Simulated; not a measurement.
**What other settings do to the phonons of Cs3Bi (model cell, started as anti-ReO3 type)**

Aim: a phonon run on Cs3Bi (model cell, started as anti-ReO3 type) at the usual settings, then tests of other inputs against it.

Calculated with an electronic-structure code; DFT PBEsol, scalar-relativistic, plane waves, PAW.

The structure was built from a prototype and need not be the compound's stable phase.

**1. The structure**

It takes space group Pm-3m (No. 221, cubic). The conventional cell has a = 7.577 Å, b = 7.577 Å, c = 7.577 Å, α = 90.00°, β = 90.00°, γ = 90.00°. Nearest to Bi lie 6 Cs at 3.79 Å. Nearest to Cs lie 2 Bi at 3.79 Å. Farther neighbours are not listed.

**2. Phonons on a q mesh**

The cell comes from relaxations at this level that are not shown. The mesh has a single point along some directions, so zone-edge points there are not solved. Linear response on a 1×1×1 q mesh gives force constants as far as a supercell of that size would.

Contents of input.yaml:

```yaml
crystal:
  lattice:
    - [7.5774650022, 0.0, 0.0]
    - [0.0, 7.5774650022, 0.0]
    - [0.0, 0.0, 7.5774650022]
  atoms:
    - { symbol: Bi, position: [0.0, 0.0, 0.0] }
    - { symbol: Cs, position: [0.5, 0.0, 0.0] }
    - { symbol: Cs, position: [0.0, 0.5, 0.0] }
    - { symbol: Cs, position: [0.0, 0.0, 0.5] }
kpoints:
  mp_grid: { grid: [6, 6, 6] }
hamiltonian:
  xc: pbesol
scf:
  occupations: { method: methfessel_paxton, width: 0.15 }
output:
  eigenvalues: true
phonons:
  method: dfpt
  qmesh: [1, 1, 1]
  temperatures: { t_max: 1000, t_step: 50 }
  qpath:
    path:
      - [[0.0, 0.0, 0.0], [0.0, 0.5, 0.0], [0.5, 0.5, 0.0], [0.0, 0.0, 0.0], [0.5, 0.5, 0.5], [0.0, 0.5, 0.0]]
      - [[0.5, 0.5, 0.5], [0.5, 0.5, 0.0]]
    npoints: 10
```

Command:

```
$ dft run input.yaml --threads 4 --pin off --max-ram 7168MiB --backend cpu --events-out ev --progress --plain --runs-dir out
```

Numbers of over 12 decimals in the logs are rounded to 6 here.

Output:

```text
zone centre: on kpoints.mp_grid the ground state, and the responses unless they are solved on pairs of k-points, stand on 64 of the mesh's 216 k-points, reduced under 8 symmetry operations, with k and −k counted as one. Each operation leaves every solved displacement unchanged or reverses it
Engine: dft, aarch64-unknown-linux-gnu
Pseudopotentials: kind: paw
Pseudopotential: Bi, paw, valence charge 15, recommended cutoff 420 eV (normal), Bi.paw
Pseudopotential: Cs, paw, valence charge 9, recommended cutoff 420 eV (normal), Cs.paw
Functional definition: PBEsol
  exchange = pbesol_x
  correlation = pbesol_c
Crystal: 4 atoms, lattice volume = 435.083 Å³
Basis set: ecut = 420 eV, 8409 PW (Γ), exchange–correlation on 108×108×108 points (8 copies of the dense FFT grid, shifted against one another)
Bands: 26, of which v1, the nominal top of the filled ones, is band 21 counted from 1 (20 counted from 0)
Symmetry: 48 space group operations
k-points: 64 of 216 (irreducible under 8 space group operations)
Non-local potential: Bi, projectors of the file, l = 0: 2, l = 1: 2, l = 2: 2, l = 3: 2
Non-local potential: Cs, projectors of the file, l = 0: 3, l = 1: 2, l = 2: 2, l = 3: 2
PAW form: soft (Blöchl's): semilocal exchange-correlation on the pseudo side does not see the compensation charge
PAW frozen core: Bi, regenerated for the run's functional, and the local potential with it (the file was generated under x = pbe(κ = 0.804, μ = 0.219515), c = pbe(β = 0.066725))
PAW frozen core: Cs, regenerated for the run's functional, and the local potential with it (the file was generated under x = pbe(κ = 0.804, μ = 0.219515), c = pbe(β = 0.066725))
PAW one-centre angular grid: Bi, 590 points (default); XC on 64 Gauss nodes
PAW one-centre angular grid: Cs, 194 points (default); XC on 64 Gauss nodes
Initial density: superposition of atomic densities (neutral atoms: chi_scale 0, normalization atom), corrected by the library's trained network
Initial wavefunctions: pseudopotential atomic-orbital guess
Functional: x = pbesol(κ = 0.804, μ = 0.123457), c = pbesol(β = 0.046)
SCF iter   1: F=—  HF=-29000.152527 eV  |F-HF|=—  |Δ(HF+E_count)|=         —  Δρ=2.36e-3  dr2=2.19e-1  ethr=1.77e-3  ⟨swp⟩=7.6  Hψ=8161  notcnv=0
preconditioner: auto → LDOS  [insulator: Δε(μ)=0.135 eV  Ē_g=9.180 eV  σ=0.150 eV  W_gap=0.60  n_scr=32 (ndim 8)  ℏωp=9.1 eV  f_vac=0.387  D(μ)=2.26/eV (n_scr^D=6)  ε∞_Penn≈2.0  β→1.0]
SCF iter   2: F=—  HF=-29000.131174 eV  |F-HF|=—  |Δ(HF+E_count)|=   2.14e-2  S|Δr|=    0.00e0  Δρ=1.37e-3  dr2=3.83e-2  ethr=5.22e-4  ⟨swp⟩=3.1  Hψ=3387  notcnv=0  defer=26
SCF iter   3: F=—  HF=-29000.123969 eV  |F-HF|=—  |Δ(HF+E_count)|=   7.21e-3  S|Δr|=    0.00e0  Δρ=3.35e-4  dr2=2.17e-3  ethr=9.12e-5  ⟨swp⟩=2.1  Hψ=2815  notcnv=0  defer=26
SCF iter   4: F=—  HF=-29000.124723 eV  |F-HF|=—  |Δ(HF+E_count)|=   7.54e-4  S|Δr|=    0.00e0  Δρ=1.84e-4  dr2=2.24e-4  ethr=5.16e-6  ⟨swp⟩=2.0  Hψ=2816  notcnv=0  defer=26
SCF iter   5: F=—  HF=-29000.124793 eV  |F-HF|=—  |Δ(HF+E_count)|=   6.97e-5  S|Δr|=    0.00e0  Δρ=2.19e-5  dr2=7.55e-6  ethr=5.34e-7  ⟨swp⟩=2.1  Hψ=2836  notcnv=0  defer=26
SCF iter   6: F=—  HF=-29000.124800 eV  |F-HF|=—  |Δ(HF+E_count)|=   7.02e-6  S|Δr|=    0.00e0  Δρ=4.48e-6  dr2=1.74e-7  ethr=1.80e-8  ⟨swp⟩=2.6  Hψ=3065  notcnv=0  defer=26
SCF iter   7: F=—  HF=-29000.124901 eV  |F-HF|=—  |Δ(HF+E_count)|=   1.02e-4  S|Δr|=    0.00e0  Δρ=1.29e-6  dr2=4.66e-8  ethr=4.14e-10  ⟨swp⟩=2.9  Hψ=3122  notcnv=0  defer=26
SCF iter   8: F=—  HF=-29000.124901 eV  |F-HF|=—  |Δ(HF+E_count)|=   6.33e-9  S|Δr|=    0.00e0  Δρ=3.50e-7  dr2=2.04e-9  ethr=1.11e-10  ⟨swp⟩=2.0  Hψ=1854  notcnv=0  defer=26
SCF iter   9: F=—  HF=-29000.124901 eV  |F-HF|=—  |Δ(HF+E_count)|=  5.89e-10  S|Δr|=    0.00e0  Δρ=8.22e-8  dr2=1.58e-10  ethr=4.86e-12  ⟨swp⟩=2.9  Hψ=2969  notcnv=0  defer=26
SCF iter  10: F=-29000.124901 eV  HF=-29000.124901 eV  |F-HF|=1.09e-11  |Δ(HF+E_count)|=  7.28e-12  S|Δr|=    0.00e0  Δρ=1.85e-8  dr2=1.82e-12  ethr=1.00e-12  ⟨swp⟩=9.8  Hψ=10984  notcnv=0
SCF 1 converged in 10 iterations: F = -29000.124901 eV  dr2 = 1.82e-12
  greatest PAW one-centre occupation: 0.986 electrons in one spin orbital (limit 2), on the Bi atom at site 0 (counted from 0), in its partial waves of l = 2
phonons: the bands overlap, so this run is a metal and interpolates without the dipole-dipole term. If the crystal is really an insulator or semiconductor, its LO-TO splitting is missing
DFPT response loops at Γ: preconditioner auto → none (partly filled bands, converged f_vac=0.395); β = 0.50; Broyden in place of MSR1
SCF converged after 10 iterations
Stability not checked: this state was not tested for a lower state beside it, because cold or Methfessel-Paxton smearing, or corrected tetrahedra, fill the levels in a way that the test cannot read (fill_not_monotonic; see scf.lower_state_search)
Free energy (F): -29000.124901 eV
Harris-Foulkes:  -29000.124901 eV  (|F-HF|=1.09e-11)
Internal energy: -29000.123925 eV  (E = F + TS)
E sigma→0 (E₀):  -29000.124657 eV
Entropy (-TS):   -0.000976 eV (-0.244 meV/atom)
Fermi energy:    1.959327 eV
Step filling:    the computed levels leave a gap of 0.0000 eV = 0.0 smearing widths at the electron count; against every level under it full and every level over it empty, smearing changes F+E_penalty+E_count by +0.338 meV and its σ→0 estimate by +0.582 meV
--- Per-component energies (eV) ---
  E_band       = -469.443523
  E_kinetic    = 729.816476
  E_local      = -4325.547977  (includes V_loc(G=0)·N_el)
  E_nonlocal   = 653.632263
  E_hartree    = 1672.753326
  E_xc         = -666.019285
  E_vxc        = -519.605859  (∫ρ·V_xc dr)
  E_paw        = -25460.773598  (= ΣΔE_a)
  E_vpaw       = -353.244581  (= ΣTr[D̂ρ^β])
  E_aug_tail   = -0.000473  (compensation charges beyond the density's cutoff)
  E_ewald      = -1604.506889
  E_core_change = 0.522232  (= ΣΔE_core)
  E_smearing   = -0.000976  (= −TS)
  E_closure    = -0.000000  (closes the sum)
  Σ components = -29000.124901   (vs F -29000.124901, Δ=0.00e0)
--- Band table (eV; the first three rows and the last of 64) ---
  k-point 0: bands = [... 17 lower, -7.3078, 1.4815, 1.9619, 1.9619, 1.9619, 3.2888, 3.2888, 3.7959, ... 1 higher]
  k-point 1: bands = [... 17 lower, -7.1906, 1.4250, 1.8746, 1.9325, 1.9325, 3.2420, 3.3941, 3.8086, ... 1 higher]
  k-point 2: bands = [... 17 lower, -7.0121, 1.1507, 1.8777, 1.8777, 2.0186, 2.9133, 3.6840, 3.8184, ... 1 higher]
  k-point 63: bands = [... 17 lower, -6.5338, 0.9120, 0.9120, 0.9120, 2.8694, 3.5427, 3.5427, 3.5427, ... 1 higher]
--- Phonons (Γ-DFPT): 3 representative perturbations + reference, on 64 of 216 k-points (Σ response iterations 9) ---
  k mesh reduced under 8 symmetry operations, with k and −k counted as one. Each operation leaves every solved displacement unchanged or reverses it
  ASR residual: 2.788e-4 → 0.000e0 eV/Å²; symmetrization residual: 3.696e-5 eV/Å²
  ASR residual per site (eV/Å²): 2.79e-4 4.86e-5 4.86e-5 4.86e-5
  Γ frequencies (cm⁻¹): 0.00 0.00 0.00 12.93 12.93 12.93 24.75 24.75 24.75 71.78 71.78 71.78
--- Phonons (arbitrary-q DFPT): 1 irreducible q on the 1×1×1 mesh ---
  q = [0.0000, 0.0000, 0.0000] (star 1, of the zone-centre solve; hermiticity 4.21e-5, symmetrization 4.16e-13): -0.00 0.00 0.00 12.93 12.93 12.93 24.75 24.75 24.75 71.78 71.78 71.78
  sum rule: each row above includes the acoustic sum rule's correction from the zone centre's row sums; it moved no ω² by more than (0.60 cm⁻¹)²
  mesh force constants: q→R imaginary residual 0.00e0; ASR residual 2.788e-4 → 0.000e0 eV/Å²; symmetrization residual 1.332e-15 eV/Å²
  interpolated dispersion: 62 rows × 12 modes
  density of states and harmonic sums: on the 8×8×8 q-mesh, interpolated from the force constants of a 1×1×1 supercell (no non-analytic term)
  largest difference from the sums on the solved wave vectors: F 9.28e-1 eV, S 1.19e-3 and C_V 2.58e-4 eV/K
  zero-point energy: 0.023761 eV/cell   skipped modes (ω ≤ 0): 3   left out of the sums: 4.88e-4 of the cell's modes: C_V's classical limit lies that fraction below 3 k_B per atom; for a crystal, a wire or a layer, F and S can be off by more, and a phonons.interpolated_qmesh denser along its periods is the remedy for the sampling
```

Elapsed: 1.7 min, on 4 threads of Arm Neoverse V2, shared host; peak memory 3.2 GiB.

Numbers from this step:

* volume per atom: 108.8 Å³
* gap on the k-mesh: 0 eV
* sum-rule residual before enforcement: 2.79e-4 eV/Å²
* point group: m-3m
* highest optical mode at the zone centre (no LO-TO term): 71.78 cm⁻¹
* lowest optical zone-centre mode: 12.93 cm⁻¹
* lowest mode on the q mesh (acoustic modes at Γ apart): 12.93 cm⁻¹
* highest frequency at a solved wavevector (no LO-TO term at Γ): 71.78 cm⁻¹

Frequencies (cm⁻¹) solved at each irreducible wavevector; negative means imaginary. Frequencies by wavevector, by row:

```
q in reciprocal lattice units  star  mode 1  mode 2  mode 3  mode 4  mode 10  mode 11  mode 12
                        0 0 0     1       0       0       0    12.9     71.8     71.8     71.8
```

Symmetry leaves 1 wavevectors to solve. The lowest mode among them, the acoustic zeros apart, lies at Γ and is real, 12.9 cm⁻¹.

**3. Test: Fermi-Dirac smearing 0.25 eV**

The change under test: Fermi-Dirac smearing 0.25 eV. Smearing changes how the states near the Fermi level or the gap screen a displacement.

Edit input.yaml of step 2 so:

```diff
@@ -15,3 +15,3 @@
 scf:
-  occupations: { method: methfessel_paxton, width: 0.15 }
+  occupations: { method: fermi_dirac, width: 0.25 }
 output:
```

Output:

```text
band count auto-derived: 31 (N_el = 42.0; filled up to band 21; 26 by the electrons, moments and atoms)
[...]
Crystal: 4 atoms, lattice volume = 435.083 Å³
Basis set: ecut = 420 eV, 8409 PW (Γ), exchange–correlation on 108×108×108 points (8 copies of the dense FFT grid, shifted against one another)
Bands: 31, of which v1, the nominal top of the filled ones, is band 21 counted from 1 (20 counted from 0)
Symmetry: 48 space group operations
k-points: 64 of 216 (irreducible under 8 space group operations)
[...]
SCF iter   1: F=—  HF=-29000.420569 eV  |F-HF|=—  |Δ(HF+E_count)|=         —  Δρ=9.63e-4  dr2=9.08e-3  ethr=1.77e-3  ⟨swp⟩=10.2  Hψ=11406  notcnv=0
[...]
SCF iter  10: F=-29000.421343 eV  HF=-29000.421343 eV  |F-HF|=1.09e-11  |Δ(HF+E_count)|=  1.02e-10  Δρ=1.52e-8  dr2=1.15e-12  ethr=1.00e-12  ⟨swp⟩=7.7  Hψ=10520  notcnv=0
SCF 1 converged in 10 iterations: F = -29000.421343 eV  dr2 = 1.15e-12
[...]
SCF converged after 10 iterations
Free energy (F): -29000.421343 eV
[...]
Internal energy: -28999.796007 eV  (E = F + TS)
E sigma→0 (E₀):  -29000.108675 eV
Entropy (-TS):   -0.625337 eV (-156.334 meV/atom)
Fermi energy:    1.909679 eV
[...]
--- Band table (eV; the first three rows and the last of 64) ---
  k-point 0: bands = [... 17 lower, -7.6035, 1.3914, 1.7295, 1.7295, 1.7295, 3.2047, 3.2047, 3.7145, ... 6 higher]
  k-point 1: bands = [... 17 lower, -7.4553, 1.2800, 1.7019, 1.7019, 1.7032, 3.1453, 3.3095, 3.7271, ... 6 higher]
  k-point 2: bands = [... 17 lower, -7.2584, 0.9546, 1.6502, 1.6502, 1.9063, 2.8002, 3.5965, 3.7367, ... 6 higher]
  k-point 63: bands = [... 17 lower, -6.7685, 0.7030, 0.7030, 0.7030, 2.7732, 3.4364, 3.4364, 3.4364, ... 6 higher]
[...]
ASR residual: 1.367e-4 → 0.000e0 eV/Å²; symmetrization residual: 6.205e-5 eV/Å²
  ASR residual per site (eV/Å²): 1.01e-4 1.37e-4 1.37e-4 1.37e-4
[...]
--- Phonons (arbitrary-q DFPT): 1 irreducible q on the 1×1×1 mesh ---
[...]
interpolated dispersion: 62 rows × 12 modes
[...]
```

It took 2.1 min on 4 threads; peak memory 3.5 GiB; 8 min of CPU time.

This step gave:

```
sum-rule residual before enforcement                          : 1.37e-4 eV/Å²
highest optical mode at the zone centre (no LO-TO term)       : 71.23 cm⁻¹
lowest optical zone-centre mode                               : 14.22 cm⁻¹
lowest mode on the q mesh (acoustic modes at Γ apart)         : 14.22 cm⁻¹
highest frequency at a solved wavevector (no LO-TO term at Γ) : 71.23 cm⁻¹
```

Frequencies (cm⁻¹) solved at each irreducible wavevector; negative means imaginary. Frequencies by wavevector, by row:

```
q in reciprocal lattice units  star  mode 1  mode 2  mode 3  mode 4  mode 10  mode 11  mode 12
                        0 0 0     1       0       0       0    14.2     71.2     71.2     71.2
```

Patterns of degenerate modes are one choice out of their space. Modes at Γ, with each element's share of the kinetic energy:

```
mode  frequency (cm⁻¹)  symmetry  Bi %  Cs %
   1               0.0  acoustic    34    66
   2               0.0  acoustic    34    66
   3               0.0  acoustic    34    66
   4              14.2       T2u     0   100
   5              14.2       T2u     0   100
   6              14.2       T2u     0   100
   7              25.6       T1u    34    66
   8              25.6       T1u    34    66
   9              25.6       T1u    34    66
  10              71.2       T1u    32    68
  11              71.2       T1u    32    68
  12              71.2       T1u    32    68
```

Displacements in mode 6 (14.2 cm⁻¹), the largest set to 1:
```
Bi1  0.00  0.00  0.00
Cs2  0.00 -0.30 -1.00
Cs3 -0.69  0.00  1.00
Cs4  0.69  0.30  0.00
```

Displacements in mode 12 (71.2 cm⁻¹), the largest set to 1:
```
Bi1  0.00  0.11 -0.55
Cs2  0.00  0.01 -0.07
Cs3  0.00 -0.20 -0.07
Cs4  0.00  0.01  1.00
```

With Fermi-Dirac smearing 0.25 eV the modes on the same q mesh, paired by rank, move by up to 1.3 cm⁻¹.

**4. Test: Gaussian smearing 0.3 eV**

The change under test: Gaussian smearing 0.3 eV. Smearing changes how the states near the Fermi level or the gap screen a displacement.

Edit input.yaml of step 3 so:

```diff
@@ -15,3 +15,3 @@
 scf:
-  occupations: { method: fermi_dirac, width: 0.25 }
+  occupations: { method: gaussian, width: 0.3 }
 output:
```

Output:

```text
[...]
Crystal: 4 atoms, lattice volume = 435.083 Å³
Basis set: ecut = 420 eV, 8409 PW (Γ), exchange–correlation on 108×108×108 points (8 copies of the dense FFT grid, shifted against one another)
Bands: 26, of which v1, the nominal top of the filled ones, is band 21 counted from 1 (20 counted from 0)
Symmetry: 48 space group operations
k-points: 64 of 216 (irreducible under 8 space group operations)
[...]
SCF iter   1: F=—  HF=-29000.200396 eV  |F-HF|=—  |Δ(HF+E_count)|=         —  Δρ=1.84e-3  dr2=1.25e-1  ethr=1.77e-3  ⟨swp⟩=7.0  Hψ=7948  notcnv=0
[...]
SCF iter   9: F=-29000.185338 eV  HF=-29000.185338 eV  |F-HF|=1.46e-11  |Δ(HF+E_count)|=  3.75e-10  Δρ=3.59e-8  dr2=8.81e-12  ethr=1.00e-12  ⟨swp⟩=8.5  Hψ=12776  notcnv=0
SCF 1 converged in 9 iterations: F = -29000.185338 eV  dr2 = 8.81e-12
[...]
SCF converged after 9 iterations
Free energy (F): -29000.185338 eV
[...]
Internal energy: -29000.067272 eV  (E = F + TS)
E sigma→0 (E₀):  -29000.126305 eV
Entropy (-TS):   -0.118066 eV (-29.516 meV/atom)
Fermi energy:    1.961672 eV
[...]
--- Band table (eV; the first three rows and the last of 64) ---
  k-point 0: bands = [... 17 lower, -7.4039, 1.4443, 1.8870, 1.8870, 1.8870, 3.2554, 3.2554, 3.7698, ... 1 higher]
  k-point 1: bands = [... 17 lower, -7.2779, 1.3757, 1.8137, 1.8581, 1.8581, 3.2037, 3.3605, 3.7814, ... 1 higher]
  k-point 2: bands = [... 17 lower, -7.0934, 1.0868, 1.8044, 1.8044, 1.9752, 2.8678, 3.6490, 3.7893, ... 1 higher]
  k-point 63: bands = [... 17 lower, -6.6108, 0.8448, 0.8448, 0.8448, 2.8266, 3.4988, 3.4988, 3.4988, ... 1 higher]
[...]
ASR residual: 2.749e-4 → 0.000e0 eV/Å²; symmetrization residual: 2.963e-5 eV/Å²
  ASR residual per site (eV/Å²): 2.75e-4 1.92e-5 1.92e-5 1.92e-5
[...]
--- Phonons (arbitrary-q DFPT): 1 irreducible q on the 1×1×1 mesh ---
[...]
interpolated dispersion: 62 rows × 12 modes
[...]
```

It took 1.7 min on 4 threads; peak memory 3.2 GiB.

Numbers from this step:

```
sum-rule residual before enforcement                          : 2.75e-4 eV/Å²
highest optical mode at the zone centre (no LO-TO term)       : 71.64 cm⁻¹
lowest optical zone-centre mode                               : 13.84 cm⁻¹
lowest mode on the q mesh (acoustic modes at Γ apart)         : 13.84 cm⁻¹
highest frequency at a solved wavevector (no LO-TO term at Γ) : 71.64 cm⁻¹
```

Frequencies (cm⁻¹) solved at each irreducible wavevector; negative means imaginary. Frequencies by wavevector, by row:

```
q in reciprocal lattice units  star  mode 1  mode 2  mode 3  mode 4  mode 10  mode 11  mode 12
                        0 0 0     1       0       0       0    13.8     71.6     71.6     71.6
```

Patterns of degenerate modes are one choice out of their space. Modes at Γ, with each element's share of the kinetic energy:

```
mode  frequency (cm⁻¹)  symmetry  Bi %  Cs %
   1               0.0  acoustic    34    66
   2               0.0  acoustic    34    66
   3               0.0  acoustic    34    66
   4              13.8       T2u     0   100
   5              13.8       T2u     0   100
   6              13.8       T2u     0   100
   7              26.0       T1u    34    66
   8              26.0       T1u    34    66
   9              26.0       T1u    34    66
  10              71.6       T1u    31    69
  11              71.6       T1u    31    69
  12              71.6       T1u    31    69
```

With Gaussian smearing 0.3 eV the modes on the same q mesh, paired by rank, move by up to 1.3 cm⁻¹.

(Continued in part 2 of 2.)

[Logs are printed without paths, hosts, clocks, repeated set-up lines and the standing remarks that a program may print on its own settings, such as how far it seeks lower states.]

[Hosts, paths, dates, database ids (printed as entryN), source tags and the programs' standing remarks are cut or masked in the printed files.]
